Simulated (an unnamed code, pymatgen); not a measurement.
## Indexing a powder pattern

The list is the powder pattern of one crystalline phase, taken with neutrons of λ = 1.1545 Å (absorption by In left out). It contains Hf, In, S and Mg.

Calculated pattern (pymatgen): kinematic powder neutron diffraction, constant wavelength, bound coherent scattering lengths of natural elements, Lorentz factor 1/(sin² θ cos θ), nuclear scattering alone, isotropic B of 0.51 Å² (Hf), 0.74 Å² (In), 1.14 Å² (S) and 0.85 Å² (Mg). In this Laue class inequivalent planes fall at the same angle; a line is named by one strong member, which may differ between radiations. Listed are lines of intensity 1 or more between 0° and 55°.

```tsv
2θ (°)	I
15.472	34.9
15.564	2.5
20.231	41.6
23.792	9.6
23.976	96.2
25.569	16.0
25.626	100.0
28.505	1.9
31.235	38.9
31.426	93.3
32.866	1.3
35.206	58.1
35.421	13.4
37.500	16.5
37.662	7.8
38.543	1.4
38.860	6.5
40.941	1.9
41.130	75.2
43.908	17.3
44.194	25.7
47.634	5.7
47.935	10.1
48.069	4.9
48.169	23.1
48.696	24.3
48.795	1.6
49.091	27.0
50.802	1.2
52.535	80.3
52.660	32.6
54.774	4.7
```

Q: What are the crystal system, the lattice parameters and the possible space groups?

The lines index on hexagonal axes, where 1/d² = 4(h² + hk + k²)/(3a²) + l²/c². Least squares over the listed lines gives 4/(3a²) = 0.030858 and 1/c² = 0.006042 Å⁻².

```
2θ (°)  1/d² obs  hkl  1/d² calc
15.472   0.05438  003    0.05437
15.564   0.05502  012    0.05502
20.231   0.09257  110    0.09257
23.792   0.12752  104    0.12752
23.976   0.12947  021    0.12947
25.569   0.14695  113    0.14695
25.626   0.14760  202    0.14760
28.505   0.18190  015    0.18190
31.235   0.21750  006    0.21750
31.426   0.22011  024    0.22010
32.866   0.24017  122    0.24017
35.206   0.27447  205    0.27447
35.421   0.27772  300    0.27772
37.500   0.31008  116    0.31007
```

(The table shows the first 14 lines; the rest index alike.) Cell: a = 6.5733 Å, c = 12.8654 Å; volume 481.4 Å³.

All indices obey -h+k+l=3n, so the lattice is rhombohedrally centred (R). The space group sets no further condition on zones or rows. Absences alone leave R3, R-3, R32, R3m and R-3m; intensities must choose among them.

The lines alone don't give the cell's content. In the model, 3 formula units of HfMg3InS2 fill the cell, 22.9 Å³ a site, density 4.45 g/cm³.

The pattern was computed from this structure, HfMg3InS2, R-3m (no. 166):

| site | atom | x | y | z |
| --- | --- | --- | --- | --- |
| 3a | Hf | 0 | 0 | 0 |
| 3b | In | 1/3 | 2/3 | 1/6 |
| 6c | S | 1/3 | 2/3 | 0.4765 |
| 9e | Mg | 1/2 | 1/2 | 0 |

The structure is made up (other elements in a known structure type) and was relaxed with DFT (r2SCAN) in that symmetry; it need not be stable.

Wall times of the underlying runs (HfMg3InS2), all on 4 threads of AMD EPYC 9B45 (Zen 5), shared host:

| program | run | level | atoms | k-mesh | cutoff | wall time |
| --- | --- | --- | --- | --- | --- | --- |
| pymatgen | neutron powder pattern | – | – | – | – | 0.82 s |
| unnamed code | cell relaxation | r2SCAN | 7 | 6×6×6 | 500 eV | 25 s |

[Logs are printed without paths, hosts, clocks, repeated set-up lines and the standing remarks that a program may print on its own settings, such as how far it seeks lower states.]

[A formula made up here can match a known compound.]
